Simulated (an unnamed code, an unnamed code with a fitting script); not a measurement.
# CdSe (Cadmoselite): converging an RPA energy

Aim: see which settings move the RPA energy of CdSe (Cadmoselite), and what they cost.

Calculated with the unnamed code; EXX+RPA on LDA, plane waves, norm-conserving pseudopotentials.

The database entry behind the starting cell differs from later determinations by our own check (inner coordinate of an old entry), so it need not match the best structure at ambient conditions.

In doubt: RPA on norm-conserving files with a d shell is listed as unsure, so the values of those runs are not to be relied on.

## Step 1: Starting point

The structure is hexagonal, space group P6_3mc (No. 186). The conventional cell has a = 4.300 Å, b = 4.300 Å, c = 7.020 Å, α = 90.00°, β = 90.00°, γ = 120.00°. Nearest to Cd lie 4 Se at 2.61 to 2.70 Å. Se has 4 Cd at 2.61 to 2.70 Å nearest. Farther neighbours and most contacts between anions are not listed.

The cell and positions come from the Crystallography Open Database and are kept as given unless a step says otherwise.

## Step 2: Base settings, 3×3×2 mesh, cutoffs to 160 eV, 516 empty bands

The RPA correlation energy is summed at several response cutoffs, since it converges slowly from above.

Contents of input.yaml:

```yaml
crystal:
  lattice:
    - [4.3, 0.0, 0.0]
    - [-2.15, 3.72390924, 0.0]
    - [0.0, 0.0, 7.02]
  atoms:
    - { symbol: Cd, position: [0.33333333, 0.66666667, 0.0] }
    - { symbol: Cd, position: [0.66666667, 0.33333333, 0.5] }
    - { symbol: Se, position: [0.33333333, 0.66666667, 0.385] }
    - { symbol: Se, position: [0.66666667, 0.33333333, 0.885] }
kpoints:
  mp_grid: { grid: [3, 3, 2] }
hamiltonian:
  xc: lda
  pseudopotentials: { kind: nc, xc_functional: pbe }
scf:
  occupations: { method: fixed }
  convergence: { dr2_threshold: 1.0e-09 }
output:
  rpa_energy:
    ecut_chi_ladder: [96, 112, 128, 144, 160]
    long_wavelength: optical_limit
    n_empty_bands: 516
basis:
  ecutwfc: 1170.089609
  xc_grid: 3
```

Started as:

```bash
$ dft run input.yaml --threads 8 --pin off --max-ram 18432MiB --backend cpu --events-out ev --progress --plain --runs-dir out
```

The program printed:

```text
Engine: dft, aarch64-unknown-linux-gnu
Pseudopotentials: kind: nc
Pseudopotential: Cd, nc, valence charge 20, recommended cutoff 1071 eV (normal), Cd.nc.paw
Pseudopotential: Se, nc, valence charge 16, recommended cutoff 1170.089609 eV (normal), Se.nc.paw
Functional definition: SPW92
  exchange = slater_x
  correlation = pw_c
Crystal: 4 atoms, lattice volume = 112.410 Å³
Basis set: ecut = 1170.089609 eV, 10173 PW (Γ), exchange–correlation on 144×144×240 points (27 copies of the dense FFT grid, shifted against one another)
Bands: 44, of which v1, the nominal top of the filled ones, is band 36 counted from 1 (35 counted from 0)
Symmetry: 12 space group operations
Space group: P63mc (ITA 186), of the structure as read, at distance tolerance 4.8e-5 Å
k-points: 6 of 18
Non-local potential: Cd, projectors of the file, l = 0: 2, l = 1: 2, l = 2: 2, l = 3: 1
Non-local potential: Se, projectors of the file, l = 0: 2, l = 1: 2, l = 2: 2
Initial density: superposition of atomic densities (chi_scale 0.1, normalization cell, long waves kept (reshape's long-wave potential 0.00 eV rms))
Initial wavefunctions: pseudopotential atomic-orbital guess
Functional: x = slater, c = lda
SCF iter   1: F=—  HF=-16103.999937 eV  |F-HF|=—  |Δ(HF+E_count)|=         —  Δρ=6.09e-2  dr2=3.51e0  ethr=3.10e-3  ⟨swp⟩=5.5  Hψ=948  notcnv=0  defer=34
preconditioner: auto → Resta (q_TF=auto, 2.533 Å⁻¹)  ε∞=3.7  [insulator: Δε(μ)=0.202 eV  Ē_g=12.693 eV  n_scr=34 (ndim 8)  ℏωp=21.0 eV  f_vac=0.162  ε∞_Penn≈3.7]
SCF iter   2: F=—  HF=-16102.705620 eV  |F-HF|=—  |Δ(HF+E_count)|=    1.29e0  Δρ=2.07e-2  dr2=3.41e-1  ethr=3.10e-3  ⟨swp⟩=4.0  Hψ=588  notcnv=0  defer=35
SCF iter   3: F=—  HF=-16102.558812 eV  |F-HF|=—  |Δ(HF+E_count)|=   1.47e-1  Δρ=5.40e-3  dr2=2.82e-2  ethr=4.74e-4  ⟨swp⟩=3.0  Hψ=483  notcnv=0  defer=35
SCF iter   4: F=—  HF=-16102.550381 eV  |F-HF|=—  |Δ(HF+E_count)|=   8.43e-3  Δρ=1.43e-3  dr2=2.85e-3  ethr=3.91e-5  ⟨swp⟩=2.8  Hψ=426  notcnv=0  defer=35
SCF iter   5: F=—  HF=-16102.550074 eV  |F-HF|=—  |Δ(HF+E_count)|=   3.07e-4  Δρ=3.09e-4  dr2=1.58e-4  ethr=3.96e-6  ⟨swp⟩=2.0  Hψ=304  notcnv=0  defer=35
SCF iter   6: F=—  HF=-16102.550154 eV  |F-HF|=—  |Δ(HF+E_count)|=   7.96e-5  Δρ=6.85e-5  dr2=5.56e-6  ethr=2.19e-7  ⟨swp⟩=2.5  Hψ=345  notcnv=0  defer=35
SCF iter   7: F=—  HF=-16102.550158 eV  |F-HF|=—  |Δ(HF+E_count)|=   3.76e-6  Δρ=1.97e-5  dr2=3.38e-7  ethr=7.72e-9  ⟨swp⟩=2.0  Hψ=415  notcnv=0  defer=35
SCF iter   8: F=—  HF=-16102.550158 eV  |F-HF|=—  |Δ(HF+E_count)|=   1.80e-7  Δρ=7.52e-6  dr2=4.57e-8  ethr=4.70e-10  ⟨swp⟩=2.2  Hψ=433  notcnv=0  defer=35
SCF iter   9: F=—  HF=-16102.550158 eV  |F-HF|=—  |Δ(HF+E_count)|=   2.72e-9  Δρ=1.39e-6  dr2=2.22e-9  ethr=6.35e-11  ⟨swp⟩=2.0  Hψ=419  notcnv=0  defer=35
SCF iter  10: F=-16102.550158 eV  HF=-16102.550158 eV  |F-HF|=2.18e-11  |Δ(HF+E_count)|=  5.20e-10  Δρ=2.99e-7  dr2=8.89e-11  ethr=1.39e-12  ⟨swp⟩=13.0  Hψ=1395  notcnv=0
SCF 1 converged in 10 iterations: F = -16102.550158 eV  dr2 = 8.89e-11
NSCF: frozen V_eff on 6 k-points
EXX+RPA screening: q 1/6 (q-point 3)
EXX+RPA screening: q 2/6 (q-point 4)
EXX+RPA screening: q 3/6 (q-point 5)
EXX+RPA screening: q 4/6 (q-point 6)
EXX+RPA screening: q 5/6 (q-point 2)
EXX+RPA screening: q 6/6 (q-point 1)
NSCF: frozen V_eff on 1 k-points
NSCF: frozen V_eff on 1 k-points
SCF converged after 10 iterations
Free energy (F): -16102.550158 eV
Harris-Foulkes:  -16102.550158 eV  (|F-HF|=2.18e-11)
Internal energy: -16102.550158 eV  (E = F + TS)
E sigma→0 (E₀):  -16102.550158 eV
Fermi energy:    7.461257 eV
--- Per-component energies (eV) ---
  E_band       = -1768.695027
  E_kinetic    = 7488.743551
  E_local      = -15979.990788  (includes V_loc(G=0)·N_el)
  E_nonlocal   = -2154.871905
  E_hartree    = 5470.312354
  E_xc         = -2603.740604
  E_vxc        = -2063.201143  (∫ρ·V_xc dr)
  E_ewald      = -8323.002766
  E_smearing   = -0.000000  (= −TS)
  E_closure    = 0.000000  (closes the sum)
  Σ components = -16102.550158   (vs F -16102.550158, Δ=0.00e0)
--- Band table (eV; the first three rows and the last of 6) ---
  k-point 0: bands = [... 32 lower, 6.7339, 7.4355, 7.4613, 7.4613, 7.8712, 9.3519, 13.2316, 13.2316, ... 4 higher]
  k-point 1: bands = [... 32 lower, 7.0821, 7.0821, 7.0821, 7.0821, 9.5707, 9.5707, 13.0993, 13.0993, ... 4 higher]
  k-point 2: bands = [... 32 lower, 4.7659, 5.8289, 6.6723, 6.8170, 10.2704, 10.7067, 12.4033, 13.1329, ... 4 higher]
  k-point 5: bands = [... 32 lower, 4.9303, 4.9303, 6.3853, 6.3853, 11.0884, 11.0884, 13.2042, 13.2042, ... 4 higher]
--- EXX+RPA: 3×3×2 mesh (6 irreducible q, 52/108 k–q pairs), 552 bands' worth read of 557 solved (the sum completed by the states above those read; Γ's head and wings end at those read), 36 occupied, 14 to 17 frequency nodes, the response taken to reach 1201.2 eV, pair-density box ratio 4, q→0 included in E_x (Coulomb truncated on the Wigner–Seitz cell) and E_c (k·p head, wings) ---
  smallest occupied→empty transition 4.099e-1 eV, smallest direct gap 4.099e-1 eV
  indirect gap at most 4.099e-1 eV, over 6 k-points of the mesh
  q→0 term of E_c: -0.422 eV. Its linear part alone, which the term's logarithm partly gives back, by the exact frequency integral: -0.797 eV, with the singular values of its first-order overlaps capped at one, above which no states can give them; of that, -0.120 eV (15.0 %) stands at the cap, where the true value lies between nought and that figure. Uncapped it would be -1.703 eV. The k-point off which, with its ima [...]
  bands read: the sum over 552 bands ends inside a degenerate multiplet in 1 slot, whose members it reads at an even weight; the widest, k=4: bands 552 to 553 (counted from 1) at 1/2 each
  E_x                     =     -1278.725065 eV
  E_xc[n_v+n_c], E_xc[n_v] =     -2603.740606, -1438.550269 eV (parent functional, the pass's orbitals; any nonlocal part keeps n_c)
  E_c ladder  E_cut^χ (eV)   ⟨N_G⟩      E_cut^sphere (eV)      E_c (eV)
                   96.00      242.3             96.58        -65.424901
                  112.00      302.1            111.88        -71.623864
                  128.00      367.1            127.40        -77.136090
                  144.00      440.8            143.95        -82.253041
                  160.00      515.3            159.73        -86.526356
  E_c(E_cut→∞)            =      -104.126302 ± 1.747121 eV  (E_cut^-3/2 fit over 5 rungs)
  S(q), 5 of 5 wave vectors   |q| (1/Å)       S_0(q)   S_0 (bands read)   S_RPA(q)   (top rung; structure_factors; the frequency nodes sum S_0 to within 5.0e-7)
    ( 0.0000,  0.0000,  0.5000)    0.44752     0.033503           0.032154   0.016855
    ( 0.0000,  0.3333,  0.0000)    0.56242     0.049914           0.047770   0.026371
    ( 0.0000,  0.3333,  0.5000)    0.71874     0.075821           0.072320   0.042321
    ( 0.3333,  0.3333,  0.0000)    0.97414     0.122438           0.115970   0.074034
    ( 0.3333,  0.3333,  0.5000)    1.07202     0.141296           0.133455   0.088099
  core–valence xc dropped  : E_EXX =    -14777.534616 eV   E_EXX+RPA =    -14881.660918 eV
  core–valence xc semilocal: E_EXX =    -15942.724954 eV   E_EXX+RPA =    -16046.851256 eV
```

Elapsed: 3.3 min, on 8 threads of Arm Neoverse V2, shared host; peak memory 10 GiB; 25 min of CPU time.

Reading the cycles: dr2 is the Hartree energy of the density residual (eV), the measure of convergence; HF is the Harris–Foulkes estimate of the energy, which meets the free energy F at convergence.

This step gave:

```
exact exchange energy  : -1278.7251 eV
RPA correlation energy : -104.1263 eV
```

Extrapolated from these cutoffs, the correlation energy is -26.03 eV per atom (fit error 0.44); such a limit moves with the range of cutoffs.

RPA ladder, by row:

| response cutoff (eV) | mean plane waves | sphere-equivalent cutoff (eV) | correlation energy (eV) |
| --- | --- | --- | --- |
| 96 | 242.3 | 96.58 | -65.42 |
| 112 | 302.1 | 111.9 | -71.62 |
| 128 | 367.1 | 127.4 | -77.14 |
| 144 | 440.8 | 143.9 | -82.25 |
| 160 | 515.3 | 159.7 | -86.53 |

## Step 3: Base settings, 3×3×2 mesh, cutoffs to 160 eV, 542 empty bands, volume +5 %

The cell differs from the one that the last finished run ended in (a 4.300 → 4.371 Å, b 4.300 → 4.371 Å, c 7.020 → 7.135 Å).

input.yaml: that of step 2 with these lines changed.

```diff
@@ -2,5 +2,5 @@
   lattice:
-    - [4.3, 0.0, 0.0]
-    - [-2.15, 3.72390924, 0.0]
-    - [0.0, 0.0, 7.02]
+    - [4.3705043343, 0.0, 0.0]
+    - [-2.1852521672, 3.7849677846, 0.0]
+    - [0.0, 0.0, 7.1351024248]
   atoms:
@@ -22,3 +22,3 @@
     long_wavelength: optical_limit
-    n_empty_bands: 516
+    n_empty_bands: 542
 basis:
```

The program printed:

```text
[...]
Crystal: 4 atoms, lattice volume = 118.030 Å³
Basis set: ecut = 1170.089609 eV, 10707 PW (Γ), exchange–correlation on 150×150×240 points (27 copies of the dense FFT grid, shifted against one another)
Bands: 44, of which v1, the nominal top of the filled ones, is band 36 counted from 1 (35 counted from 0)
Symmetry: 12 space group operations
[...]
k-points: 6 of 18
[...]
( 0.0000,  0.3333,  0.0000)    0.55335     0.049193           0.047133   0.025914
    ( 0.0000,  0.3333,  0.5000)    0.70715     0.074658           0.071281   0.041590
    ( 0.3333,  0.3333,  0.0000)    0.95842     0.120559           0.114341   0.072756
    ( 0.3333,  0.3333,  0.5000)    1.05472     0.139092           0.131544   0.086556
  core–valence xc dropped  : E_EXX =    -14777.564973 eV   E_EXX+RPA =    -14881.476693 eV
  core–valence xc semilocal: E_EXX =    -15942.732270 eV   E_EXX+RPA =    -16046.643990 eV
[key lines of the parts left out:]
SCF converged after 10 iterations
Free energy (F): -16102.449464 eV
Fermi energy:    6.759080 eV
```

The job ended after 3.5 min (8 threads; peak memory 11 GiB; 27 min of CPU time).

This step gave:

| Item | Value |
| --- | --- |
| exact exchange energy | -1277.5504 eV |
| RPA correlation energy | -103.9117 eV |

Extrapolated from these cutoffs, the correlation energy is -25.98 eV per atom (fit error 0.45); such a limit moves with the range of cutoffs.

RPA ladder, by row:

| response cutoff (eV) | mean plane waves | sphere-equivalent cutoff (eV) | correlation energy (eV) |
| --- | --- | --- | --- |
| 96 | 252.6 | 96.13 | -65.11 |
| 112 | 319.4 | 112.4 | -71.69 |
| 128 | 386.2 | 127.6 | -77.06 |
| 144 | 459.8 | 143.3 | -81.96 |
| 160 | 543.3 | 160.2 | -86.52 |

## Step 4: Response cutoff, 3×3×2 mesh, cutoffs to 90 eV, 217 empty bands

input.yaml, the sections that differ from step 3:

```yaml
crystal:
  lattice:
    - [4.3, 0.0, 0.0]
    - [-2.15, 3.72390924, 0.0]
    - [0.0, 0.0, 7.02]
  atoms:
    - { symbol: Cd, position: [0.33333333, 0.66666667, 0.0] }
    - { symbol: Cd, position: [0.66666667, 0.33333333, 0.5] }
    - { symbol: Se, position: [0.33333333, 0.66666667, 0.385] }
    - { symbol: Se, position: [0.66666667, 0.33333333, 0.885] }
output:
  rpa_energy:
    ecut_chi_ladder: [54, 63, 72, 81, 90]
    long_wavelength: optical_limit
    n_empty_bands: 217
# kpoints, hamiltonian, scf, basis: as in step 3
```

The program printed:

```text
[...]
Crystal: 4 atoms, lattice volume = 112.410 Å³
Basis set: ecut = 1170.089609 eV, 10173 PW (Γ), exchange–correlation on 144×144×240 points (27 copies of the dense FFT grid, shifted against one another)
Bands: 44, of which v1, the nominal top of the filled ones, is band 36 counted from 1 (35 counted from 0)
Symmetry: 12 space group operations
[...]
k-points: 6 of 18
[...]
( 0.0000,  0.3333,  0.0000)    0.56242     0.049914           0.045827   0.026524
    ( 0.0000,  0.3333,  0.5000)    0.71874     0.075821           0.069125   0.042589
    ( 0.3333,  0.3333,  0.0000)    0.97414     0.122438           0.110020   0.074533
    ( 0.3333,  0.3333,  0.5000)    1.07202     0.141296           0.126201   0.088648
  core–valence xc dropped  : E_EXX =    -14777.534616 eV   E_EXX+RPA =    -14855.657433 eV
  core–valence xc semilocal: E_EXX =    -15942.724954 eV   E_EXX+RPA =    -16020.847771 eV
[key lines of the parts left out:]
SCF converged after 10 iterations
Free energy (F): -16102.550158 eV
Fermi energy:    7.461257 eV
```

Wall time 56 s (8 threads); peak memory 4 GiB; 6.9 min of CPU time.

This step gave:

| Quantity | Value |
| --- | --- |
| exact exchange energy | -1278.7251 eV |
| RPA correlation energy | -78.1228 eV |

Extrapolated from these cutoffs, the correlation energy is -19.53 eV per atom (fit error 0.50); such a limit moves with the range of cutoffs.

## Step 5: Response cutoff, 3×3×2 mesh, cutoffs to 90 eV, 228 empty bands, volume +5 %

input.yaml: that of step 4 with these lines changed.

```diff
@@ -2,5 +2,5 @@
   lattice:
-    - [4.3, 0.0, 0.0]
-    - [-2.15, 3.72390924, 0.0]
-    - [0.0, 0.0, 7.02]
+    - [4.3705043343, 0.0, 0.0]
+    - [-2.1852521672, 3.7849677846, 0.0]
+    - [0.0, 0.0, 7.1351024248]
   atoms:
@@ -22,3 +22,3 @@
     long_wavelength: optical_limit
-    n_empty_bands: 217
+    n_empty_bands: 228
 basis:
```

The program printed:

```text
[...]
Crystal: 4 atoms, lattice volume = 118.030 Å³
Basis set: ecut = 1170.089609 eV, 10707 PW (Γ), exchange–correlation on 150×150×240 points (27 copies of the dense FFT grid, shifted against one another)
Bands: 44, of which v1, the nominal top of the filled ones, is band 36 counted from 1 (35 counted from 0)
Symmetry: 12 space group operations
[...]
k-points: 6 of 18
[...]
( 0.0000,  0.3333,  0.0000)    0.55335     0.049193           0.045262   0.026064
    ( 0.0000,  0.3333,  0.5000)    0.70715     0.074658           0.068222   0.041850
    ( 0.3333,  0.3333,  0.0000)    0.95842     0.120559           0.108618   0.073245
    ( 0.3333,  0.3333,  0.5000)    1.05472     0.139092           0.124582   0.087118
  core–valence xc dropped  : E_EXX =    -14777.564973 eV   E_EXX+RPA =    -14855.084672 eV
  core–valence xc semilocal: E_EXX =    -15942.732270 eV   E_EXX+RPA =    -16020.251969 eV
[key lines of the parts left out:]
SCF converged after 10 iterations
Free energy (F): -16102.449464 eV
Fermi energy:    6.759080 eV
```

Run time: 60 s. Hardware: 8 threads; peak memory 4.2 GiB.

This step gave:

```yaml
exact_exchange_energy: -1277.5504 eV
rpa_correlation_energy: -77.5197 eV
```

Extrapolated from these cutoffs, the correlation energy is -19.38 eV per atom (fit error 0.54); such a limit moves with the range of cutoffs.

## Step 6: Response cutoff, 3×3×2 mesh, cutoffs to 240 eV, 949 empty bands

input.yaml, the sections that differ from step 5:

```yaml
crystal:
  lattice:
    - [4.3, 0.0, 0.0]
    - [-2.15, 3.72390924, 0.0]
    - [0.0, 0.0, 7.02]
  atoms:
    - { symbol: Cd, position: [0.33333333, 0.66666667, 0.0] }
    - { symbol: Cd, position: [0.66666667, 0.33333333, 0.5] }
    - { symbol: Se, position: [0.33333333, 0.66666667, 0.385] }
    - { symbol: Se, position: [0.66666667, 0.33333333, 0.885] }
output:
  rpa_energy:
    ecut_chi_ladder: [144, 168, 192, 216, 240]
    long_wavelength: optical_limit
    n_empty_bands: 949
# kpoints, hamiltonian, scf, basis: as in step 5
```

The program printed:

```text
[...]
Crystal: 4 atoms, lattice volume = 112.410 Å³
Basis set: ecut = 1170.089609 eV, 10173 PW (Γ), exchange–correlation on 144×144×240 points (27 copies of the dense FFT grid, shifted against one another)
Bands: 44, of which v1, the nominal top of the filled ones, is band 36 counted from 1 (35 counted from 0)
Symmetry: 12 space group operations
[...]
k-points: 6 of 18
[...]
( 0.0000,  0.3333,  0.0000)    0.56242     0.049914           0.048853   0.026312
    ( 0.0000,  0.3333,  0.5000)    0.71874     0.075821           0.074087   0.042229
    ( 0.3333,  0.3333,  0.0000)    0.97414     0.122438           0.119231   0.073876
    ( 0.3333,  0.3333,  0.5000)    1.07202     0.141296           0.137405   0.087900
  core–valence xc dropped  : E_EXX =    -14777.534616 eV   E_EXX+RPA =    -14895.567386 eV
  core–valence xc semilocal: E_EXX =    -15942.724954 eV   E_EXX+RPA =    -16060.757724 eV
[key lines of the parts left out:]
SCF converged after 10 iterations
Free energy (F): -16102.550158 eV
Fermi energy:    7.461257 eV
```

Wall time 12 min (8 threads); peak memory 14 GiB; 1.5 h of CPU time.

Numbers from this step:

```
exact exchange energy  : -1278.7251 eV
RPA correlation energy : -118.0328 eV
```

Extrapolated from these cutoffs, the correlation energy is -29.51 eV per atom (fit error 0.31); such a limit moves with the range of cutoffs.

## Step 7: Response cutoff, 3×3×2 mesh, cutoffs to 240 eV, 996 empty bands, volume +5 %

input.yaml: that of step 6 with these lines changed.

```diff
@@ -2,5 +2,5 @@
   lattice:
-    - [4.3, 0.0, 0.0]
-    - [-2.15, 3.72390924, 0.0]
-    - [0.0, 0.0, 7.02]
+    - [4.3705043343, 0.0, 0.0]
+    - [-2.1852521672, 3.7849677846, 0.0]
+    - [0.0, 0.0, 7.1351024248]
   atoms:
@@ -22,3 +22,3 @@
     long_wavelength: optical_limit
-    n_empty_bands: 949
+    n_empty_bands: 996
 basis:
```

The program printed:

```text
[...]
Crystal: 4 atoms, lattice volume = 118.030 Å³
Basis set: ecut = 1170.089609 eV, 10707 PW (Γ), exchange–correlation on 150×150×240 points (27 copies of the dense FFT grid, shifted against one another)
Bands: 44, of which v1, the nominal top of the filled ones, is band 36 counted from 1 (35 counted from 0)
Symmetry: 12 space group operations
[...]
k-points: 6 of 18
[...]
( 0.0000,  0.3333,  0.0000)    0.55335     0.049193           0.048170   0.025859
    ( 0.0000,  0.3333,  0.5000)    0.70715     0.074658           0.072979   0.041497
    ( 0.3333,  0.3333,  0.0000)    0.95842     0.120559           0.117464   0.072596
    ( 0.3333,  0.3333,  0.5000)    1.05472     0.139092           0.135332   0.086373
  core–valence xc dropped  : E_EXX =    -14777.564973 eV   E_EXX+RPA =    -14895.408740 eV
  core–valence xc semilocal: E_EXX =    -15942.732270 eV   E_EXX+RPA =    -16060.576037 eV
[key lines of the parts left out:]
SCF converged after 10 iterations
Free energy (F): -16102.449464 eV
Fermi energy:    6.759080 eV
```

Run time: 15 min. Hardware: 8 threads; peak memory 15 GiB.

This step gave:

| Property | Result |
| --- | --- |
| exact exchange energy | -1277.5504 eV |
| RPA correlation energy | -117.8438 eV |

Extrapolated from these cutoffs, the correlation energy is -29.46 eV per atom (fit error 0.32); such a limit moves with the range of cutoffs.

(Part 1 of 3 ends here.)

[Paths, hosts, dates, memory and timing lines, banners, echoed tables and standing remarks are left out of the program output.]

[Logs are printed without paths, hosts, clocks, repeated set-up lines and the standing remarks that a program may print on its own settings, such as how far it seeks lower states.]

[Runs of the session that timed out or met a known fault of the program may be left out.]

[Hosts, paths, dates, database ids (printed as entryN), source tags and the programs' standing remarks are cut or masked in the printed files.]
